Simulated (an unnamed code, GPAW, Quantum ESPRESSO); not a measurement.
# The MXene Ti3N2 with Cl ends: bands and core levels, part 2 of 9

Wanted: the XPS lines and the band structure of the MXene Ti3N2 with Cl ends.

unnamed code, Quantum ESPRESSO 7.5 and GPAW 26.7.0; DFT, PBEsol, plane-wave PAW, default files, scalar-relativistic (the session's first sound run).

So far, work function, upper face (eV): step 2 (relaxing the atoms) 4.14.

### Step 3. Layer-resolved bands, DOS and potential

This is the main run. States are solved along the surface zone's path and weighed by where they lie along the normal, since photoemission sees the top layers.

Input file input.yaml:

```yaml
crystal:
  lattice:
    - [3.1458129909, 0.0, 0.0]
    - [-1.5729064954, 2.7243539656, 0.0]
    - [0.0, 0.0, 23.2]
  atoms:
    - { symbol: Cl, position: [0.6666666667, 0.3333333333, 0.6660215855] }
    - { symbol: Ti, position: [0.3333333333, 0.6666666667, 0.5923303093], spin: -0.6 }
    - { symbol: "N", position: [0.0, 0.0, 0.552719171] }
    - { symbol: Ti, position: [0.6666666667, 0.3333333333, 0.5], spin: -0.6 }
    - { symbol: "N", position: [0.3333333333, 0.6666666667, 0.447280829] }
    - { symbol: Ti, position: [0.0, 0.0, 0.4076696907], spin: -0.6 }
    - { symbol: Cl, position: [0.6666666667, 0.3333333333, 0.3339784145] }
magnetization:
  spin_polarized: true
kpoints:
  mp_grid: { grid: [12, 12, 1] }
scf:
  occupations: { method: fermi_dirac, width: 0.05 }
  n_extra_bands: 8
hamiltonian:
  xc: pbesol
  pseudopotentials: { kind: paw }
output:
  forces: true
  write_potential: true
  volumetric_format: []
  efg: { contact_densities: true }
  dos:
    projected: true
    de: 0.05
    e_range: [-30, 12]
    method: { smearing: { sigma: 0.15, scheme: gaussian } }
  eigenstates:
    kpoints:
      - [0.33333333, 0.33333333, 0.0]
      - [0.31666667, 0.31666667, 0.0]
      - [0.3, 0.3, 0.0]
      - [0.28333333, 0.28333333, 0.0]
      - [0.26666667, 0.26666667, 0.0]
      - [0.25, 0.25, 0.0]
      # [... 40 more points ...]
      - [0.36666667, 0.26666667, 0.0]
      - [0.35, 0.3, 0.0]
    e_range: [-8.0, 4.0]
    unfold:
      supercell_matrix: [[1, 0, 0], [0, 1, 0], [0, 0, 1]]
      layers:
        axis: 3
        edges: [0.161565, 0.427475, 0.427575, 0.572424, 0.572524, 0.838435]
```

Run with:

```console
dft run input.yaml --threads 8 --pin off --max-ram 22528MiB --backend cpu --events-out ev --progress --plain --runs-dir out
```

Numbers of over 12 decimals in the logs are rounded to 6 here.

The program printed:

```text
[...]
Crystal: 7 atoms, lattice volume = 198.831 Å³
Basis set: ecut = 420 eV, 3845 PW (Γ), exchange–correlation on 48×48×320 points (8 copies of the dense FFT grid, shifted against one another)
Bands: 38, of which v1, the nominal top of the filled ones, is band 30 counted from 1 (29 counted from 0)
Symmetry: 12 space group operations
[...]
k-points: 19 of 144
[...]
Starting moments: Σ|m| = 1.8 μB on 3 of 7 sites
[...]
SCF iter   1: F=—  HF=-10319.862184 eV  |F-HF|=—  |Δ(HF+E_count)|=         —  Δρ=5.19e-2 (↑4.04e-2 ↓5.19e-2)  dr2=3.09e1  dr2_m=4.34e-1  M=-0.113 μB ∫|m|=0.257 μB  β_m=0.30  ethr=3.10e-3  ⟨swp⟩=8.4  Hψ=7115  notcnv=0
[...]
SCF iter  12: F=-10312.532509 eV  HF=-10312.532509 eV  |F-HF|=1.94e-9  |Δ(HF+E_count)|=   1.15e-8  Δρ=1.80e-7 (↑1.50e-7 ↓1.80e-7)  dr2=1.26e-10  dr2_m=2.13e-11  M=0.000 μB ∫|m|=0.000 μB  ethr=2.56e-12  ⟨swp⟩=8.3  Hψ=10265  notcnv=0
SCF 1 converged in 12 iterations: F = -10312.532509 eV  dr2 = 1.26e-10
[...]
NSCF: frozen V_eff on 48 k-points
SCF converged after 12 iterations
Magnetization: 0.0000 μB (30.0000 up, 30.0000 down)
Absolute magnetization: 0.0000 μB (∫|ρ↑−ρ↓|, with the PAW one-centre terms)
[...]
Per-site moments (μB) at R_I (Å): [(-2.9178817542690714e-7, 1.028902), (-3.6202112966059557e-7, 0.839641), (8.488535600634126e-7, 0.839641), (1.0351782497433322e-6, 0.903238), (8.488535600635416e-7, 0.839641), (-3.620211295067267e-7, 0.839641), (-2.917881752043354e-7, 1.028902)]
Free energy (F): -10312.532509 eV
[...]
Internal energy: -10312.514124 eV  (E = F + TS)
E sigma→0 (E₀):  -10312.523317 eV
Entropy (-TS):   -0.018385 eV (-2.626 meV/atom)
Fermi energy:    3.740343 eV
[...]
--- Forces (eV/Å), atoms counted from 1 ---
  atom   1  Cl    -0.00000000     0.00000000    -0.00133464
  atom   2  Ti     0.00000000    -0.00000000     0.00687094
  atom   3  N     -0.00000000     0.00000000    -0.00380034
  atom   4  Ti    -0.00000000    -0.00000000     0.00000000
  atom   5  N      0.00000000    -0.00000000     0.00380034
  atom   6  Ti     0.00000000     0.00000000    -0.00687094
  atom   7  Cl     0.00000000    -0.00000000     0.00133464
  max |Σ_I F_I| component: 2.20e-17 eV/Å
--- PAW observables at the nuclei: V_zz in 10²¹ V/m², potentials from the cell's mean, atoms counted from 1 ---
  atom   1  Cl V_zz =    +4.122337   η = 0.0000   by run symmetry: allowed
            electrostatic potential = -1770.792204 V   contact ρ = 24018.612920 e/Å³   contact ρ_s (e/Å³): all electrons -0.000001, valence -0.000001
  atom   2  Ti V_zz =    +1.907533   η = 0.0000   by run symmetry: allowed
[...]
atom   3  N  V_zz =    +0.399811   η = 0.0000   by run symmetry: allowed
[...]
atom   4  Ti V_zz =    +0.496984   η = 0.0000   by run symmetry: allowed
[...]
atom   5  N  V_zz =    +0.399811   η = 0.0000   by run symmetry: allowed
[...]
atom   6  Ti V_zz =    +1.907533   η = 0.0000   by run symmetry: allowed
[...]
atom   7  Cl V_zz =    +4.122337   η = 0.0000   by run symmetry: allowed
[...]
--- Band table (eV; the first three rows and the last of 38) ---
  k-point 0 ↑: bands = [... 26 lower, 0.8579, 0.8579, 2.6911, 2.6911, 3.8422, 3.8897, 3.8897, 4.6127, ... 4 higher]
  k-point 1 ↑: bands = [... 26 lower, 0.4767, 0.6926, 2.5969, 2.8387, 3.5589, 3.9901, 4.1824, 4.3534, ... 4 higher]
  k-point 2 ↑: bands = [... 26 lower, 0.2129, 0.3577, 2.2196, 3.1844, 3.4439, 4.2098, 4.2257, 4.3404, ... 4 higher]
  k-point 18 ↓: bands = [... 26 lower, -1.0603, -1.0603, 3.4220, 3.4220, 3.4643, 4.1494, 4.5662, 4.5662, ... 4 higher]
```

It took 7.8 s on 8 threads of Intel Xeon 6975P-C (Granite Rapids), shared host; peak memory 1 GiB; 50 s of CPU time.

Numbers from this step:

* zero of energy: Fermi level
* share of occupied states in no projected shell: 0.0076 of the occupied states in the window
* DOS at the Fermi level: 2.504 states/eV/cell

A(k,E), total, spin up over k along the path and E. Zero: Fermi level.

Values in eV⁻¹, 12 rows by 16 columns, each cell a mean:
```
1.2 2.1 2.5 2.1 2.1 3.1 4.1 3.7 2.5 1.8 2.6 4.0 5.0 3.6 2.4 1.3
2.9 2.8 2.4 3.8 4.1 3.8 3.9 3.7 3.6 3.7 3.4 2.7 1.7 2.5 2.9 2.7
3.0 0.5 0.2 0.2 0.8 1.5 1.3 1.5 2.2 2.5 1.4 0.5 0.2 0.3 0.9 2.9
0.4 2.1 2.4 2.2 2.3 2.5 2.3 2.4 1.1 0.1 0.1 0.1 0.0 0.1 0.4 0.5
0.0 0.1 0.1 0.3 0.2 0.1 0.1 0.1 0.7 1.2 0.3 0.1 0.1 0.4 0.8 0.1
0.0 0.0 0.1 0.1 0.1 0.4 2.3 1.2 0.2 0.1 0.9 1.2 1.2 0.9 0.1 0.0
0.1 0.1 0.1 0.2 2.0 4.1 2.9 3.8 3.1 2.0 0.6 0.2 0.2 0.1 0.1 0.1
0.2 0.4 1.6 4.3 3.2 1.9 1.2 1.4 2.6 2.5 3.2 2.6 2.5 1.9 0.3 0.2
3.3 4.6 4.7 2.8 3.7 2.5 2.7 2.6 3.4 3.8 3.6 4.6 4.5 4.7 5.1 3.3
5.5 5.3 3.2 3.5 2.5 3.5 3.5 3.6 2.8 3.1 2.6 2.6 2.8 3.4 5.4 5.6
5.1 2.3 4.4 3.4 1.9 1.2 1.4 1.3 1.5 2.4 3.6 2.3 1.8 1.9 1.9 5.0
1.0 2.5 1.1 0.7 1.9 1.0 0.2 0.4 1.7 1.5 1.5 1.9 1.6 1.6 2.5 1.3
```
Columns: k along the path (Å⁻¹) from 0 to 3.15; rows upwards: E (eV) from -7.7 to 1.61.

A(k,E), total, spin dn over k along the path and E. Zero: Fermi level.

Ten even steps from '_' (0.0 eV⁻¹) to '@' (8.9 eV⁻¹), each cell a mean:
```
____..::::..::::--::====::--==::::::::::::--++**==::..______
::------::==::....::::==**==::::::....--====++++++++======--
--::--::::::++++++++==--..::==++****++====--..____::==::..::
::--::::::::::----::::++**++--..____::--::::::::::::::====..
++..______________::::..__..::::--==--..________________::++
..----____________....______..::..______________________....
____..--==--::::::----======--..________________________..__
__________..::::..____________..::____________________..____
__________________________________....______________..______
______________________________________::..______....________
______________________--++--..____________..::::..__________
__________________::++**==**++==..__________________________
______________..====--......::----==--::____________________
____________==++::::::......::::::::::--========--__________
....::--==##++--====..________--==::--==--::....::==--::....
------++++--::----::--========--++======++++********++==----
##**++++++====++==::__::--::....::==::..::--++++++**####**##
++++##++::..----::--++==--==++==::--++..::--::..::::--##++++
..==--::====..__..::....::....::::__..--....::::::::::::--..
@@--::::==++++::..__..::::::..__..--==++==::..____..::::==@@
..==++++--::::==--..__________..::--::..::............::==::
________________..::..________::::____..::::::::::::--::____
```
Columns: k along the path (Å⁻¹) from 0 to 3.15; rows upwards: E (eV) from -7.7 to 1.61.

A(k,E), top over k along the path and E. Zero: Fermi level.

Ten even steps from '0' (0.0 eV⁻¹) to '9' (6.1 eV⁻¹), each cell a mean:
```
002321111123223111111356421000
333224311113531111145554555543
333222455542123566543300023213
232222233234653100122221222441
300000000121011223210000000014
022000000100001110000000000000
000232111222221000000000000000
000001110000000010000000000000
000000000000000001100000001000
000000000000000000010000010000
000000000004641000000011000000
000000000378687520000000000000
000000016541113446421000000000
000000462321112322245555400000
011237524400000342232211242110
222553223223233243233444445322
764432253102320124111245556667
357510421232123212401210113743
142245201100100110241111211231
931254421012221002465210011239
145521133100000122212211111342
000000000100000110001232334200
```
Columns: k along the path (Å⁻¹) from 0 to 3.15; rows upwards: E (eV) from -7.7 to 1.61.

A(k,E), middle over k along the path and E. Zero: Fermi level.

Ten even steps from '0' (0.0 eV⁻¹) to '9' (6.2 eV⁻¹), each cell a mean:
```
001111445465346443444445210000
112333212436973431122356643222
123122455654235665444410035311
131111132225752101332222222441
710000000232013345310000000027
154100001221013420000000000011
001564344556665200000000000110
000002332000000230000000000200
000000000000000003300000013000
000000000000000000133000130000
000000000001210000001344200000
000000000122122100000000000000
000000001210101211100000000000
000000232122222123211122100000
334557534310000232453211133333
554643443456666556678899986655
777788765312321234334466678877
866631345698689755534543334678
133332002223431220021133333331
942135641011111013543210112359
134553254100000134421111110121
000000001310001220013100002200
```
Columns: k along the path (Å⁻¹) from 0 to 3.15; rows upwards: E (eV) from -7.7 to 1.61.

Peaks of A(k,E) at the labelled points: for each region the eleven nearest the zero at most, each over 6 % of that point's highest, less those above the energy where the solved bands run out; weight and spread sum the levels within three half widths or 0.3 eV, so near peaks share levels. Peaks of the spectral function, the first 40 of 77 rows:

```
point  weight on  E (eV)  A (1/eV)  weight near the peak  rms spread of levels (eV)
    K      total   -6.78     38.84                    10                      0.062
    K      total   -6.66     31.08                    10                      0.062
    K      total    -5.6     32.42                    10                      0.082
    K      total   -5.52     25.76                    10                      0.082
    K      total    -4.8     25.78                     4                          0
    K      total    -0.3     32.94                     6                       0.02
    K      total     0.4     12.91                     2                          0
    K      total    0.82     25.44                     4                          0
    K        top    -6.8      13.5                 3.526                      0.065
    K        top   -6.66     11.19                 3.526                      0.065
    K        top    -5.6     7.786                 2.977                       0.08
    K        top   -5.52     9.896                 2.977                       0.08
    K        top    -4.8     4.893                 0.752                          0
    K        top    -0.3     8.301                  1.51                       0.02
    K        top     0.4     5.429                  0.85                          0
    K        top    0.82     9.875                 1.555                          0
    K     middle   -6.76     12.82                 2.944                      0.053
    K     middle   -6.66     8.687                 2.944                      0.053
    K     middle   -5.62      17.1                  4.04                      0.068
    K     middle    -4.8     15.97                 2.491                          0
    K     middle    -0.3     16.32                 2.976                       0.02
    K     middle     0.4     2.038                 0.299                          0
    K     middle    0.82     5.663                 0.886                          0
    Γ      total   -6.04     25.27                     4                          0
    Γ      total   -5.42     13.32                     2                          0
    Γ      total    -5.1     25.58                     4                          0
    Γ      total   -3.92     12.67                     2                          0
    Γ      total   -3.16     26.34                     8                      0.138
    Γ      total   -2.88      26.3                     8                      0.138
    Γ      total   -1.04     24.77                     4                          0
    Γ      total    0.14     32.89                     6                      0.022
    Γ      total    0.88     17.93                     6                       0.05
    Γ      total    0.98     28.06                     6                       0.05
    Γ      total     1.4     13.04                     2                          0
    Γ        top   -6.04     3.485                 0.543                          0
    Γ        top   -5.42     5.117                 0.791                          0
    Γ        top    -5.1     5.909                 0.915                          0
    Γ        top   -3.92     3.623                 0.568                          0
    Γ        top   -3.16     11.92                 3.525                      0.138
    Γ        top   -2.88     11.23                 3.525                      0.138
```

The DOS has structure finer than the step of the table below, so its rows give means over 1 eV, whole bins alone (the curve runs from -19.8 to 1.32 eV). Peaks (eV: height): total -15.5: 8.03, -6.8: 7.57, -5.6: 10.4, -4.8: 9.61; Ti 3d -15.5: 1.15, -5.6: 2.65, -1.0: 1.83, 0.6: 6.57; Cl 3p -6.8: 3.37, -4.7: 3.55; N 2p -6.8: 2.19, -5.6: 4.73, -4.8: 3.90; Ti 4s -17.7: 0.299, -15.5: 0.493, -6.8: 0.575.

* holds the states left over by the projection beside any projected weight of its own. The DOS by E, zero at the Fermi level; means over each step; 7 of 8 lines; values in states/eV/cell:

```
E (eV)  total    Ti 3d    Cl 3p     N 2p    Ti 4s   Ti 4p*    Cl 3s
   -19      0        0        0        0        0        0        0
   -18  0.626  0.00435  0.00483  0.00111    0.124  0.00326    0.477
   -17   3.25    0.119   0.0319  0.00356    0.172   0.0145     2.88
   -16   2.21    0.245  0.00234  0.00450    0.299   0.0530    0.208
   -15   1.92    0.258  0.00179  0.00185    0.103   0.0512   0.0337
   -14      0        0        0        0        0        0        0
   -13      0        0        0        0        0        0        0
   -12      0        0        0        0        0        0        0
   -11      0        0        0        0        0        0        0
   -10      0        0        0        0        0        0        0
    -9      0        0        0        0   1.2e-6        0        0
    -8  0.947    0.183    0.360    0.266    0.119  0.00760  0.00838
    -7   4.98    0.795     2.22     1.39    0.409   0.0744   0.0630
    -6   5.92     1.26     2.11     2.24    0.122    0.126   0.0356
    -5   8.24     1.69     3.08     3.23   0.0415    0.153   0.0336
    -4   3.35    0.455     2.14    0.683   0.0119   0.0432  0.00872
    -3  0.782    0.249    0.461   0.0594  0.00167  0.00949  0.00123
    -2   1.15     1.01   0.0688   0.0500  0.00167   0.0211   5.2e-4
    -1   1.47     1.28   0.0947   0.0697  0.00171   0.0231   7.6e-4
     0   3.67     3.07    0.213    0.286   0.0184   0.0731  0.00756
```

Sums over each group's atoms; a table of it gives point samples, which can step over narrow peaks. Table of DOS of the group by E, zero at the Fermi level; 7 of 14 lines; values in states/eV:

```
E (eV)  layer 1: Cl 3p  other layers: Cl 3p  layer 2: Ti 3d  other layers: Ti 3d  layer 3: N 2p  inner group: N 2p  inner group: Ti 3d
   -19               0                    0               0                    0              0                  0                   0
   -18          8.3e-4               8.3e-4          5.8e-4               5.8e-4         3.8e-4             3.8e-4              9.6e-5
   -17          0.0197               0.0197          0.0589               0.0589        0.00198            0.00198             0.00202
   -16          4.8e-4               4.8e-4          0.0348               0.0348        0.00216            0.00216              0.0163
   -15          1.5e-4               1.5e-4          0.0145               0.0145         1.3e-4             1.3e-4             0.00920
   -14               0                    0               0                    0              0                  0                   0
   -13               0                    0               0                    0              0                  0                   0
   -12               0                    0               0                    0              0                  0                   0
   -11               0                    0               0                    0              0                  0                   0
   -10               0                    0               0                    0              0                  0                   0
    -9               0                    0               0                    0              0                  0                   0
    -8           0.136                0.136          0.0605               0.0605          0.127              0.127              0.0534
    -7            1.30                 1.30           0.339                0.339          0.835              0.835               0.278
    -6           0.975                0.975           0.346                0.346          0.761              0.761               0.247
    -5            1.47                 1.47           0.601                0.601           1.76               1.76               0.606
    -4            1.13                 1.13           0.177                0.177          0.326              0.326              0.0801
    -3           0.158                0.158          0.0299               0.0299         0.0224             0.0224              0.0525
    -2          0.0302               0.0302           0.241                0.241         0.0224             0.0224               0.435
    -1          0.0640               0.0640           0.503                0.503         0.0502             0.0502               0.738
     0          0.0762               0.0762            1.03                 1.03          0.151              0.151               0.402
     1           0.170                0.170            2.47                 2.47          0.119              0.119                1.09
```

Simulated valence spectra by photon energy, shown to 13 eV, since a deeper line would dwarf them at some energies; the 100 % can be that line's tail at the edge; this run's widths, added to any smearing of the DOS itself: Gaussian 0.6 eV, Lorentzian 0.2 eV plus 0.05 an eV of depth. Intensity against binding energy, zero at the Fermi level; values in % of the maximum within 13 eV:

```
binding energy (eV)  21.2 eV  60 eV  1486.7 eV  8047.8 eV
               -1.0     1.28   2.02       1.43       1.77
               -0.5     3.25   6.05       2.78       2.53
                0.0     14.4   29.5       10.2       6.22
                0.5     20.0   41.0       14.2       7.88
                1.0     19.2   38.9       13.9       7.45
                1.5     16.8   33.2       12.5       7.15
                2.0     14.6   27.6       11.7       7.44
                2.5     13.0   21.0       12.5       9.34
                3.0     15.9   16.2       21.0       17.9
                3.5     28.7   23.1       40.7       35.0
                4.0     51.5   42.8       67.3       57.6
                4.5     81.4   74.6       91.1       78.0
                5.0     99.3   97.8       99.9       87.6
                5.5     95.5   97.4       94.4       87.7
                6.0     74.4   73.8       80.3       83.1
                6.5     62.0   57.5       77.6       93.0
                7.0     54.9   50.6       73.4       96.6
                7.5     34.6   32.4       47.0       65.0
                8.0     16.6   16.1       22.7       33.1
                8.5     7.05   7.00       10.2       15.8
                9.0     3.65   3.75       6.00       10.3
                9.5     2.36   2.56       4.59       8.81
               10.0     1.70   1.97       4.04       8.59
               10.5     1.30   1.65       3.90       9.04
               11.0     1.03   1.48       4.03       10.0
               11.5        -   1.42       4.42       11.5
               12.0        -   1.45       5.10       13.8
               12.5        -   1.60       6.22       17.1
```

(Continued in part 3 of 9.)

[Logs are printed without paths, hosts, clocks, repeated set-up lines and the standing remarks that a program may print on its own settings, such as how far it seeks lower states.]

[Hosts, paths, dates, database ids (printed as entryN), source tags and the programs' standing remarks are cut or masked in the printed files.]

[Maps of the electrostatic potential energy from the unnamed code leave out the sawtooth potential of an applied field or a dipole correction, so their vacuum need not be flat; work functions include it.]
